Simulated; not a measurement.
# H-type WSSe bilayer (3R stacking) in a perpendicular field

Aim: how the H-type WSSe bilayer (3R stacking) screens a field along its normal, and what the field does to its bands. A positive field points along +c.

Program: an electronic-structure code. Level of theory: plane-wave DFT, PBE-D4, built-in PAW, in the first sound run; inputs show where later runs differ. Results are calculated unless marked as measured.

### Step 1. Set-up

The cell holds 6 atoms: 2 Se, 2 W and 2 S. Cell: a = 3.250 Å, b = 3.250 Å, c = 28.260 Å, α = 90.0°, β = 90.0°, γ = 120.0°. Regions: layer 1: 2H-WSSe, 3 atoms (1 Se, 1 W and 1 S); layer 2: 2H-WSSe, 3 atoms (1 Se, 1 W and 1 S). Vacuum lies along c.

### Step 2. Relaxing the slab

The starting cell is a guess, so the in-plane lattice and the atoms are relaxed first, with the slab cut off from its images along the normal. The program lengthens the vector along the normal by itself, so c and the volume that it reports differ from the typed ones.

Input file input.yaml:

```yaml
crystal:
  lattice:
    - [3.25, 0.0, 0.0]
    - [-1.625, 2.8145825623, 0.0]
    - [0.0, 0.0, 28.2596256168]
  atoms:
    - { symbol: Se, position: [0.3333333333, 0.6666666667, 0.3184755567] }
    - { symbol: W, position: [0.0, 0.0, 0.3860886228] }
    - { symbol: S, position: [0.3333333333, 0.6666666667, 0.4460360862] }
    - { symbol: Se, position: [0.6666666667, 0.3333333333, 0.5539639138] }
    - { symbol: W, position: [0.3333333333, 0.6666666667, 0.6215769798] }
    - { symbol: S, position: [0.6666666667, 0.3333333333, 0.6815244433] }
  periodic: [true, true, false]
kpoints:
  mp_grid: { grid: [12, 12, 1] }
hamiltonian:
  xc: pbe
  dispersion: d4
scf:
  occupations: { method: fermi_dirac, width: 0.05 }
  convergence: { dr2_threshold: 1.0e-09 }
relax:
  f_tol: 0.004
  max_steps: 90
  cell: {}
output:
  write_potential: true
  write_density: true
  volumetric_format: npy
```

Command:

```bash
dft run input.yaml --threads 4 --pin off --max-ram 6144MiB --backend cpu --events-out ev --progress --plain --runs-dir out
```

Numbers of over 12 decimals in the logs are rounded to 6 here.

Output:

```text
Warning: crystal.periodic: the lattice vector that does not repeat stood 0.000° off the slab's normal, 28.260 Å along it as the deck builds it. The run solves the slab on a vector along the normal, 44.319 Å long, with every atom where it was (on the deck's vector they left 18.00 Å outside them, and the widest stretch free of ions among them is 3.05 Å). A fractional position that the run reports is one of the run's ce [...]
Warning: relax.cell: scf.convergence.dr2_threshold = 1e-9 eV is looser than the 1.46180155362e-10 eV advised for a relaxation that steers and ends on the stress (1e-10 eV for each atom of the cell: 6, times the square of relax.cell.stress_2d_tol = 0.05 N/m over 20.3 Å (the atoms' height at the walk's start and 5 Å past either face), 2.468e-2 GPa, over a crystal's default 0.05). What an SCF threshold leaves in a stress goes as its square root, and in the free energy as the threshold itself, and one threshold admits the most on a small cell: [figures from the program's tests cut] Set scf.convergence.dr2_threshold to 1.46180155362e-10 eV or tighter. [rest of the remark cut]
crystal.periodic: the lattice vector that does not repeat stood 0.000° off the slab's normal, 28.260 Å along it as the deck builds it. The run solves the slab on a vector along the normal, 44.319 Å long, with every atom where it was (on the deck's vector they left 18.00 Å outside them, and the widest stretch free of ions among them is 3.05 Å). A fractional position that the run reports is one of the run's cell, which [...]
Engine: dft, aarch64-unknown-linux-gnu
Pseudopotentials: kind: paw
Pseudopotential: Se, paw, valence charge 16, recommended cutoff 420 eV (normal), Se.paw
Pseudopotential: W, paw, valence charge 14, recommended cutoff 420 eV (normal), W.paw
Pseudopotential: S, paw, valence charge 6, recommended cutoff 420 eV (normal), S.paw
Functional definition: PBE
  parameter kappa = 0.804
  parameter beta = 0.066725
  exchange = pbe_x(kappa = kappa, mu = beta*pi^2/3)
  correlation = pbe_c(beta = beta)
Crystal: 6 atoms, lattice volume = 405.406 Å³
Basis set: ecut = 420 eV, 8081 PW (Γ), exchange–correlation on 48×48×600 points (8 copies of the dense FFT grid, shifted against one another)
Bands: 44, of which v1, the nominal top of the filled ones, is band 36 counted from 1 (35 counted from 0)
Symmetry: 6 space group operations
Space group: P3m1 (ITA 156), of the structure as read, at distance tolerance 7.4e-5 Å
k-points: 19 of 144 (time reversal used)
Non-local potential: Se, projectors of the file, l = 0: 2, l = 1: 2, l = 2: 3, l = 3: 1
Non-local potential: W, projectors of the file, l = 0: 3, l = 1: 2, l = 2: 2, l = 3: 1
Non-local potential: S, projectors of the file, l = 0: 2, l = 1: 2, l = 2: 2
PAW form: soft (Blöchl's): semilocal exchange-correlation on the pseudo side does not see the compensation charge
PAW one-centre angular grid: Se, 590 points (default); XC on 64 Gauss nodes
PAW one-centre angular grid: W, 590 points (default); XC on 64 Gauss nodes
PAW one-centre angular grid: S, 110 points (default); XC on 64 Gauss nodes
Initial density: superposition of atomic densities (neutral atoms: chi_scale 0, normalization atom), corrected by the library's trained network
Initial wavefunctions: pseudopotential atomic-orbital guess
Functional: x = pbe(κ = 0.804, μ = 0.219515), c = pbe(β = 0.066725)
SCF iter   1: F=—  HF=-33517.377916 eV  |F-HF|=—  |Δ(HF+E_count)|=         —  Δρ=3.41e-3  dr2=2.21e-1  ethr=1.77e-3  ⟨swp⟩=13.6  Hψ=4937  notcnv=0
preconditioner: auto → Resta (q_TF=auto, 2.045 Å⁻¹)  ε∞=3.0  [insulator: Δε(μ)=0.787 eV  Ē_g=7.772 eV  σ=0.050 eV  W_gap=1.00  n_scr=28 (ndim 8)  ℏωp=11.1 eV  f_vac=0.688  D(μ)=0.00/eV (n_scr^D=0)  ε∞_Penn≈3.0  vacuum switching on, ρ_ref=4.4e-3 e/Å³]
SCF iter   2: F=—  HF=-33517.405781 eV  |F-HF|=—  |Δ(HF+E_count)|=   2.79e-2  Δρ=3.55e-3  dr2=5.45e-1  ethr=3.07e-4  ⟨swp⟩=4.2  Hψ=1715  notcnv=0  defer=46  recentre
SCF iter   3: F=—  HF=-33517.368903 eV  |F-HF|=—  |Δ(HF+E_count)|=   3.69e-2  Δρ=1.92e-3  dr2=2.72e-2  ethr=3.07e-4  ⟨swp⟩=3.4  Hψ=1462  notcnv=0  defer=44
SCF iter   4: F=—  HF=-33517.372420 eV  |F-HF|=—  |Δ(HF+E_count)|=   3.52e-3  Δρ=6.19e-4  dr2=6.98e-3  ethr=3.78e-5  ⟨swp⟩=2.9  Hψ=1494  notcnv=0  defer=25
SCF iter   5: F=—  HF=-33517.372118 eV  |F-HF|=—  |Δ(HF+E_count)|=   3.01e-4  Δρ=2.27e-4  dr2=9.93e-4  ethr=9.69e-6  ⟨swp⟩=2.9  Hψ=1169  notcnv=0  defer=25
SCF iter   6: F=—  HF=-33517.372073 eV  |F-HF|=—  |Δ(HF+E_count)|=   4.47e-5  Δρ=1.43e-4  dr2=1.01e-4  ethr=1.38e-6  ⟨swp⟩=3.1  Hψ=1312  notcnv=0  defer=25
SCF iter   7: F=—  HF=-33517.372077 eV  |F-HF|=—  |Δ(HF+E_count)|=   4.03e-6  Δρ=8.08e-5  dr2=6.19e-5  ethr=1.40e-7  ⟨swp⟩=3.1  Hψ=1710  notcnv=0  defer=25
SCF iter   8: F=—  HF=-33517.371985 eV  |F-HF|=—  |Δ(HF+E_count)|=   9.21e-5  Δρ=2.95e-5  dr2=8.01e-6  ethr=8.59e-8  ⟨swp⟩=2.6  Hψ=1158  notcnv=0  defer=25
SCF iter   9: F=—  HF=-33517.371989 eV  |F-HF|=—  |Δ(HF+E_count)|=   3.53e-6  Δρ=1.84e-5  dr2=4.76e-6  ethr=1.11e-8  ⟨swp⟩=3.3  Hψ=1486  notcnv=0  defer=25
SCF iter  10: F=—  HF=-33517.371776 eV  |F-HF|=—  |Δ(HF+E_count)|=   2.12e-4  Δρ=7.81e-6  dr2=9.88e-7  ethr=6.61e-9  ⟨swp⟩=2.8  Hψ=1375  notcnv=0  defer=25
SCF iter  11: F=—  HF=-33517.371776 eV  |F-HF|=—  |Δ(HF+E_count)|=   2.14e-8  Δρ=2.39e-6  dr2=5.24e-8  ethr=1.37e-9  ⟨swp⟩=2.8  Hψ=1303  notcnv=0  defer=25
SCF iter  12: F=—  HF=-33517.371776 eV  |F-HF|=—  |Δ(HF+E_count)|=   2.17e-8  Δρ=1.28e-6  dr2=4.62e-8  ethr=7.28e-11  ⟨swp⟩=3.4  Hψ=1828  notcnv=0  defer=25
SCF iter  13: F=—  HF=-33517.371776 eV  |F-HF|=—  |Δ(HF+E_count)|=   7.11e-9  Δρ=4.75e-7  dr2=2.75e-9  ethr=6.41e-11  ⟨swp⟩=2.5  Hψ=1068  notcnv=0  defer=25
SCF iter  14: F=-33517.371776 eV  HF=-33517.371776 eV  |F-HF|=1.59e-9  |Δ(HF+E_count)|=   6.40e-9  Δρ=1.59e-7  dr2=4.21e-10  ethr=1.39e-12  ⟨swp⟩=12.8  Hψ=6438  notcnv=0
SCF 1 converged in 14 iterations: F = -33517.371776 eV  dr2 = 4.21e-10
  greatest PAW one-centre occupation: 1.000 electrons in one spin orbital (limit 2), on the Se atom at site 3 (counted from 0), in its partial waves of l = 2
relax step   1: F+E_penalty+E_count = -33517.37177648 eV  Δ(F+E_penalty+E_count) = +0.000e0 eV  max|allowed force component| = 2.710e0 eV/Å  Δτ_max = 0.0000 Å  P = -13.428 N/m  Ω = 405.406 Å³  fix = [c, alpha, beta]  reactions: c +0.000 N/m  (14 SCF iters, accepted)
Crystal: 6 atoms, lattice volume = 399.097 Å³
Basis set: ecut = 420 eV, 7949 PW (Γ), exchange–correlation on 48×48×600 points (8 copies of the dense FFT grid, shifted against one another)
Initial density: handed on by an earlier stage of this run
[...]
SCF iter   9: F=—  HF=-33518.451880 eV  |F-HF|=—  |Δ(HF+E_count)|=   2.56e-5  Δρ=1.94e-5  dr2=1.49e-6  ethr=1.33e-8  ⟨swp⟩=3.7  Hψ=1852  notcnv=0  defer=21
SCF iter  10: F=—  HF=-33518.451678 eV  |F-HF|=—  |Δ(HF+E_count)|=   2.02e-4  Δρ=5.41e-6  dr2=1.45e-7  ethr=2.06e-9  ⟨swp⟩=3.4  Hψ=1602  notcnv=0  defer=25
SCF iter  11: F=—  HF=-33518.451678 eV  |F-HF|=—  |Δ(HF+E_count)|=   8.29e-8  Δρ=3.60e-6  dr2=1.78e-7  ethr=2.02e-10  ⟨swp⟩=3.4  Hψ=1771  notcnv=0  defer=26
SCF iter  12: F=—  HF=-33518.451678 eV  |F-HF|=—  |Δ(HF+E_count)|=   1.27e-8  Δρ=6.09e-7  dr2=3.98e-9  ethr=2.02e-10  ⟨swp⟩=2.8  Hψ=1208  notcnv=0  defer=26
SCF iter  13: F=—  HF=-33518.451678 eV  |F-HF|=—  |Δ(HF+E_count)|=   2.58e-9  Δρ=5.18e-7  dr2=4.54e-9  ethr=1.39e-12  ⟨swp⟩=14.5  Hψ=6954  notcnv=0
SCF iter  14: F=-33518.451678 eV  HF=-33518.451678 eV  |F-HF|=6.55e-11  |Δ(HF+E_count)|=  3.27e-10  Δρ=1.51e-7  dr2=2.33e-10  ethr=1.39e-12  ⟨swp⟩=10.0  Hψ=5954  notcnv=0
SCF 3 converged in 14 iterations: F = -33518.451678 eV  dr2 = 2.33e-10
relax step   3: F+E_penalty+E_count = -33518.45167805 eV  Δ(F+E_penalty+E_count) = -5.611e-2 eV  max|allowed force component| = 7.404e-2 eV/Å  Δτ_max = 0.1942 Å  P = +0.138 N/m  Ω = 396.454 Å³  energy of the carried Pulay correction = +3.823e-4 eV  fix = [c, alpha, beta]  reactions: c +0.000 N/m  (14 SCF iters, accepted)
[...]
relax step   4: F+E_penalty+E_count = -33518.45154039 eV  Δ(F+E_penalty+E_count) = +1.377e-4 eV  max|allowed force component| = 3.738e-2 eV/Å  Δτ_max = 0.0951 Å  P = +0.016 N/m  Ω = 398.059 Å³  energy of the carried Pulay correction = +3.131e-4 eV  fix = [c, alpha, beta]  (15 SCF iters, rejected (line search))
[...]
relax step   5: F+E_penalty+E_count = -33518.45379123 eV  Δ(F+E_penalty+E_count) = -2.113e-3 eV  max|allowed force component| = 5.380e-3 eV/Å  Δτ_max = 0.0352 Å  P = +0.047 N/m  Ω = 397.493 Å³  energy of the carried Pulay correction = +3.375e-4 eV  fix = [c, alpha, beta]  reactions: c +0.000 N/m  (13 SCF iters, accepted)
[...]
relax step   6: F+E_penalty+E_count = -33518.45390140 eV  Δ(F+E_penalty+E_count) = -1.102e-4 eV  max|allowed force component| = 4.516e-3 eV/Å  Δτ_max = 0.0134 Å  P = -0.001 N/m  Ω = 397.656 Å³  energy of the carried Pulay correction = +3.305e-4 eV  fix = [c, alpha, beta]  reactions: c -0.000 N/m  (11 SCF iters, accepted)
[...]
relax step   7: F+E_penalty+E_count = -33518.45390625 eV  Δ(F+E_penalty+E_count) = -4.853e-6 eV  max|allowed force component| = 6.598e-4 eV/Å  Δτ_max = 0.0023 Å  P = -0.003 N/m  Ω = 397.680 Å³  energy of the carried Pulay correction = +3.294e-4 eV  fix = [c, alpha, beta]  reactions: c -0.000 N/m  (8 SCF iters, accepted)
Initial wavefunctions: pseudopotential atomic-orbital guess (no wavefunctions were taken with the density)
iter 1 solved again at ethr=1.67e-7 eV; its pass at ethr=3.10e-3 eV (dr2=1.21e-4 eV) is discarded
SCF iter   1: F=—  HF=-33518.453730 eV  |F-HF|=—  |Δ(HF+E_count)|=         —  Δρ=1.66e-5  dr2=1.57e-7  ethr=1.67e-7  ⟨swp⟩=6.9  Hψ=9535  notcnv=0
SCF iter   2: F=—  HF=-33518.453526 eV  |F-HF|=—  |Δ(HF+E_count)|=   2.03e-4  Δρ=8.58e-6  dr2=4.33e-8  ethr=2.19e-10  ⟨swp⟩=5.1  Hψ=2663  notcnv=0
SCF iter   3: F=—  HF=-33518.453526 eV  |F-HF|=—  |Δ(HF+E_count)|=   2.80e-8  Δρ=1.59e-6  dr2=3.75e-8  ethr=6.01e-11  ⟨swp⟩=2.9  Hψ=1662  notcnv=0
SCF iter   4: F=—  HF=-33518.453526 eV  |F-HF|=—  |Δ(HF+E_count)|=   2.50e-9  Δρ=7.81e-7  dr2=8.21e-9  ethr=5.20e-11  ⟨swp⟩=2.8  Hψ=1305  notcnv=0
SCF iter   5: F=-33518.453526 eV  HF=-33518.453526 eV  |F-HF|=5.38e-10  |Δ(HF+E_count)|=  2.84e-10  Δρ=3.22e-7  dr2=5.90e-10  ethr=1.39e-12  ⟨swp⟩=15.0  Hψ=7879  notcnv=0
SCF 8 converged in 5 iterations: F = -33518.453526 eV  dr2 = 5.90e-10
relax step   8: F+E_penalty+E_count = -33518.45352647 eV  Δ(F+E_penalty+E_count) = +3.798e-4 eV  max|allowed force component| = 6.760e-4 eV/Å  Δτ_max = 0.0000 Å  P = +0.002 N/m  Ω = 397.680 Å³  fix = [c, alpha, beta]  reactions: c +0.000 N/m  stress off target by 2.36e-3 N/m on what of the cell is left free  SCF on the basis re-selected at this cell (its energy is not comparable with the rows above)  (5 SCF iters)
basis re-selected at this cell: Δ(F+E_penalty+E_count) = +3.798e-4 eV, ΔP = +0.005 N/m vs the last step (what re-selecting the basis moved, of the pressure what is left beyond the Pulay correction that the steps carried, after the strain that the cell walked since its last selection, with what the two solves' SCF thresholds leave and, on support functions, any second-order correction that the steps lacked; it is no m [...]
WARN: The output density's exchange-correlation potential varies sharply where the density is thin. Do not read a vacuum level from v_tot or v_xc, or from such a field of the output density. On a cell that repeats whose density bears no net charge and no dipole along the vacuum's axis use v_es (v_loc + v_h of the components); under efield.dipole_correction with no amplitude use v_es + v_field, which holds any externa [...]
SCF converged after 5 iterations
Free energy (F): -33518.453526 eV
Harris-Foulkes:  -33518.453526 eV  (|F-HF|=5.38e-10)
Internal energy: -33518.453525 eV  (E = F + TS)
E sigma→0 (E₀):  -33518.453526 eV
Entropy (-TS):   -0.000001 eV (-0.000 meV/atom)
Fermi energy:    -4.485737 eV
--- Per-component energies (eV) ---
  E_band       = -2284.744992
  E_kinetic    = 1356.385760
  E_local      = -383921.835849  (includes V_loc(G=0)·N_el)
  E_nonlocal   = -1132.729499
  E_hartree    = 191044.174520
  E_xc         = -938.921773
  E_vxc        = -852.117702  (∫ρ·V_xc dr)
  E_paw        = -22148.539342  (= ΣΔE_a)
  E_vpaw       = 177.204442  (= ΣTr[D̂ρ^β])
  E_aug_tail   = -0.001323  (compensation charges beyond the density's cutoff)
  E_ewald      = 182225.521328
  E_disp       = -2.507347  (pairwise vdW)
  E_smearing   = -0.000001  (= −TS)
  E_closure    = 0.000000  (closes the sum)
  Σ components = -33518.453526   (vs F -33518.453526, Δ=0.00e0)
--- Forces (eV/Å), atoms counted from 1 ---
  atom   1  Se     0.00000000     0.00000000     0.00012024
  atom   2  W      0.00000000    -0.00000000    -0.00067580
  atom   3  S     -0.00000000     0.00000000     0.00066720
  atom   4  Se     0.00000000     0.00000000    -0.00036034
  atom   5  W      0.00000000    -0.00000000    -0.00004896
  atom   6  S      0.00000000     0.00000000     0.00029879
  max |Σ_I F_I| component: 1.13e-6 eV/Å
--- 2D stress c σ (N/m, compression-positive) ---
        0.002362       0.000000      -0.000000
        0.000000       0.002362      -0.000000
       -0.000000      -0.000000       0.000000
  P = ½ c Tr σ = 0.0024 N/m
--- Band table (eV; the first three rows and the last of 19) ---
  k-point 0: bands = [... 32 lower, -6.3313, -6.3313, -5.6565, -4.9794, -2.7385, -2.7385, -2.4649, -2.4649, ... 4 higher]
  k-point 1: bands = [... 32 lower, -6.4866, -6.4073, -5.6515, -5.1148, -2.8973, -2.7874, -2.6917, -2.4476, ... 4 higher]
  k-point 2: bands = [... 32 lower, -6.7560, -6.5760, -5.9083, -5.4841, -3.4742, -2.9546, -2.9310, -2.5387, ... 4 higher]
  k-point 18: bands = [... 32 lower, -7.9517, -7.5314, -5.6805, -5.1195, -3.8706, -3.2909, -2.6751, -2.1221, ... 4 higher]
  the weakly bound empty levels are not read free of the cell's end (no_gap_told)
--- Relaxed structure (7 steps of the walk, 6 accepted, 1 SCFs on fresh bases) ---
  F+E_penalty+E_count = -33518.45352647 eV   max|allowed force component| = 6.760e-4 eV/Å   (the final SCF, on the basis selected at the relaxed cell)
  cell:  # Å, volume = 397.6802 Å³
    - [3.218885, 0, 0]
    - [-1.609443, 2.787636, 0]
    - [0, 0, 44.319251]
  atoms:
    - { symbol: Se, position: [0.333333, 0.666667, 0.212018] }
    - { symbol: W, position: [3.0839528462168923e-17, 3.0839528465400113e-18, 0.250798] }
    - { symbol: S, position: [0.333333, 0.666667, 0.285533] }
    - { symbol: Se, position: [0.666667, 0.333333, 0.352390] }
    - { symbol: W, position: [0.333333, 0.666667, 0.391130] }
    - { symbol: S, position: [0.666667, 0.333333, 0.425931] }
```

The job ended after 1.7 min (4 threads of Arm Neoverse V1, shared host; peak memory 0.9 GiB; 6.6 min of CPU time).

Relaxation path:

| step | energy less that of the first step (eV) | largest force component (eV/Å) | volume (Å³) |
| --- | --- | --- | --- |
| 1 | 0.0000 | 2.7098 | 405.41 |
| 2 | -1.0238 | 0.9264 | 399.10 |
| 3 | -1.0799 | 0.0740 | 396.45 |
| 4 | -1.0798 | 0.0374 | 398.06 |
| 5 | -1.0820 | 0.0054 | 397.49 |
| 6 | -1.0821 | 0.0045 | 397.66 |
| 7 | -1.0821 | 0.0007 | 397.68 |
| 8* | -1.0817 | 0.0007 | 397.68 |

Relaxation steps marked * repeat the geometry before them on a plane-wave basis chosen anew for their cell, so energy and pressure can jump there. Relaxation step 4 was tried and not accepted.

Forces are held to the 6 operations that the run works with; a distortion that breaks them can't arise in this run.

| cell as run | before | after | change |
| --- | --- | --- | --- |
| a (Å) | 3.250 | 3.219 | -1.0 % |
| b (Å) | 3.250 | 3.219 | -1.0 % |

The atoms that moved most (Å, along periodic axes as changes of fractional coordinates times the final cell, across vacuum about the mean position):

| atom | dx | dy | dz | length |
| --- | --- | --- | --- | --- |
| Se1 | 0.000 | 0.000 | 0.396 | 0.396 |
| S6 | 0.000 | 0.000 | -0.383 | 0.383 |
| W5 | 0.000 | 0.000 | -0.231 | 0.231 |
| W2 | 0.000 | 0.000 | 0.204 | 0.204 |
| S3 | 0.000 | 0.000 | 0.050 | 0.050 |
| Se4 | 0.000 | 0.000 | -0.037 | 0.037 |

The relaxed structure:

```cif
data_structure
_symmetry_space_group_name_H-M 'P 1'
_symmetry_Int_Tables_number 1
_cell_length_a 3.2189
_cell_length_b 3.2189
_cell_length_c 44.3193
_cell_angle_alpha 90.000
_cell_angle_beta 90.000
_cell_angle_gamma 120.000
_cell_volume 397.68
loop_
_atom_site_label
_atom_site_type_symbol
_atom_site_fract_x
_atom_site_fract_y
_atom_site_fract_z
_atom_site_occupancy
Se1 Se 0.33333 0.66667 0.21202 1
W2 W 0.00000 0.00000 0.25080 1
S3 S 0.33333 0.66667 0.28553 1
Se4 Se 0.66667 0.33333 0.35239 1
W5 W 0.33333 0.66667 0.39113 1
S6 S 0.66667 0.33333 0.42593 1
```

The lattice constant a goes from 3.250 to 3.219 Å.

(Continued in part 2 of 4.)

[Logs are printed without paths, hosts, clocks, repeated set-up lines and the standing remarks that a program may print on its own settings, such as how far it seeks lower states.]

[Hosts, paths, dates, database ids (printed as entryN), source tags and the programs' standing remarks are cut or masked in the printed files.]

[Maps of the electrostatic potential energy from the program leave out the sawtooth potential of an applied field or a dipole correction, so their vacuum need not be flat; planar profiles and work functions include it.]
